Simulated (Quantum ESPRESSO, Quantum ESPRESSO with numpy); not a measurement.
# Strain and the band edges of LaSb (invented, zincblende type), part 3 of 3

Aim: how do the band edges of LaSb (invented, zincblende type) move and split under small strains? The cell was relaxed beforehand at this level; its volume lies 26.3 % under that of the starting entry.

Quantum ESPRESSO 7.5; DFT PBE, scalar-relativistic, plane waves, GBRV ultrasoft pseudopotentials.

So far. Step 10 (Ground state of the strained cell: along z, -1 %): The run ends at a pressure of 0.37 GPa.

### 16. Deformation potentials

Levels of different cells share no zero. Differences between bands need none; single edges are taken against the potential at the nuclei and a deep semicore band.

This step: DFT PBE, scalar-relativistic, plane waves, GBRV ultrasoft pseudopotentials (Quantum ESPRESSO with numpy post-processing).

This step gave:

| Quantity | Value |
| --- | --- |
| bulk modulus | 32.8 GPa |
| conduction volume potential | 3.415 eV, from the deepest semicore band |
| valence volume potential | 2.393 eV, from the deepest semicore band |
| C11 | 33.6 GPa |
| C12 | 32.3 GPa |
| C44 | 3.6 GPa |
| Ξu of the Δ valleys | -2.347 eV, Herring-Vogt Xi_u of that conduction valley |
| effective acoustic potentials | 3.42 eV, electrons, as the scattering model takes them: the volume part, with a shear part where a uniaxial potential or b and d were obtained; below cubic symmetry the r.m.s. over the strain directions that were run, each counted once |
| volume deformation potential of the gap | 1.023 eV, dE_gap/dlnV |
| pressure coefficient of the gap | -31.2 meV/GPa |

Central differences at +-0.01; hydro per unit volume strain; trig: xy = yz = xz; mean over a degenerate set; potential at the nuclei: smooth potential under a Gaussian of 0.2 Å, mean over atoms; neither reference gives absolute potentials. Deformation, by row:

```
strain        band               point  kx (Å⁻¹)  ky (Å⁻¹)  kz (Å⁻¹)  dE/d(strain), from the electrostatic potential at the nuclei (eV)  the same from the deepest semicore band (eV)  lowest branch less the mean (eV)  highest branch less the mean (eV)
 hydro  conduction                   W    -0.863    -0.432         0                                                               2.44                                         3.415                                 -                                  -
 hydro  conduction  (0.13,-0.53,-0.34)     0.863    -0.282     0.052                                                              2.395                                          3.37                                 -                                  -
 hydro  conduction            Γ-X 0.82     0.707         0         0                                                              2.339                                         3.314                                 -                                  -
 hydro     valence                   W    -0.863    -0.432         0                                                              1.417                                         2.393                                 -                                  -
    zz  conduction                   W    -0.863    -0.432         0                                                               2.06                                         3.037                                 -                                  -
    zz  conduction                   W     0.863         0    -0.432                                                              3.187                                         4.165                                 -                                  -
    zz  conduction  (0.13,-0.53,-0.34)     0.863    -0.282     0.052                                                               2.64                                         3.617                                 -                                  -
    zz  conduction  (0.13,-0.53,-0.34)    -0.863     0.052    -0.282                                                              3.107                                         4.085                                 -                                  -
    zz  conduction  (0.13,-0.53,-0.34)    -0.282     0.052    -0.863                                                              1.425                                         2.402                                 -                                  -
    zz  conduction            Γ-X 0.82     0.707         0         0                                                              3.118                                         4.096                                 -                                  -
    zz  conduction            Γ-X 0.82         0         0     0.707                                                              0.771                                         1.748                                 -                                  -
    zz     valence                   W    -0.863    -0.432         0                                                              2.143                                          3.12                                 -                                  -
    zz     valence                   W     0.863         0    -0.432                                                             -0.029                                         0.949                                 -                                  -
  trig  conduction                   W    -0.863    -0.432         0                                                             -0.009                                        -0.009                                 -                                  -
  trig  conduction  (0.13,-0.53,-0.34)     0.863    -0.282     0.052                                                              0.118                                         0.118                                 -                                  -
  trig  conduction            Γ-X 0.82     0.707         0         0                                                             -0.035                                        -0.036                                 -                                  -
  trig     valence                   W    -0.863    -0.432         0                                                             -0.013                                        -0.013                                 -                                  -
```

One per cent more volume, by uniform scaling, moves the gap of 1.31 eV by +10 meV.

### 17. Outcome

- bulk modulus: 32.8 GPa
- conduction volume potential: 3.415 eV, from the deepest semicore band
- valence volume potential: 2.393 eV, from the deepest semicore band
- C11: 33.6 GPa
- C12: 32.3 GPa
- C44: 3.6 GPa
- Ξu of the Δ valleys: -2.347 eV, Herring-Vogt Xi_u of that conduction valley
- effective acoustic potentials: 3.42 eV, electrons, as the scattering model takes them: the volume part, with a shear part where a uniaxial potential or b and d were obtained; below cubic symmetry the r.m.s. over the strain directions that were run, each counted once
- volume deformation potential of the gap: 1.023 eV, dE_gap/dlnV
- pressure coefficient of the gap: -31.2 meV/GPa

The gap changes by 1.02 eV per unit of uniform volume strain, and by -31 meV per GPa of hydrostatic pressure. Uniform shrinking of the cell narrows the gap. Strain of the matching symmetry splits the higher Γ–X valleys, which are nearly empty at low doping. Differences between bands need no reference. Shifts of a single edge depend on the reference, and neither one used here is absolute. Spin–orbit coupling is left out, which can shift and split bands of the heavier elements. The structure was built on a prototype and is not known to exist; its stability against other structures was not tested.

Wall times in the study that this comes from, which may hold more runs than are used here (Quantum ESPRESSO's pw.x, PBE, LaSb, 2 atoms, cutoff 40 Ry), all on 4 MPI ranks of AMD EPYC 7R13 (Zen 3), shared host:

| run | k-mesh | runs | wall time |
| --- | --- | --- | --- |
| SCF | 6×6×6 | 5 | 9.6 to 12 s each |
| bands at fixed density | – | 7 | 4.3 to 28 s each |
| relaxation of atoms | 6×6×6 | 2 | 50 to 52 s each |

Each time is that of one step. Some steps read the files of earlier runs, which need not all be listed here.

[Launcher and loader lines and one remark on files are left out of these logs.]

[Logs are printed without paths, hosts, clocks, repeated set-up lines and the standing remarks that a program may print on its own settings, such as how far it seeks lower states.]

[Hosts, paths, dates, database ids (printed as entryN), source tags and the programs' standing remarks are cut or masked in the printed files.]
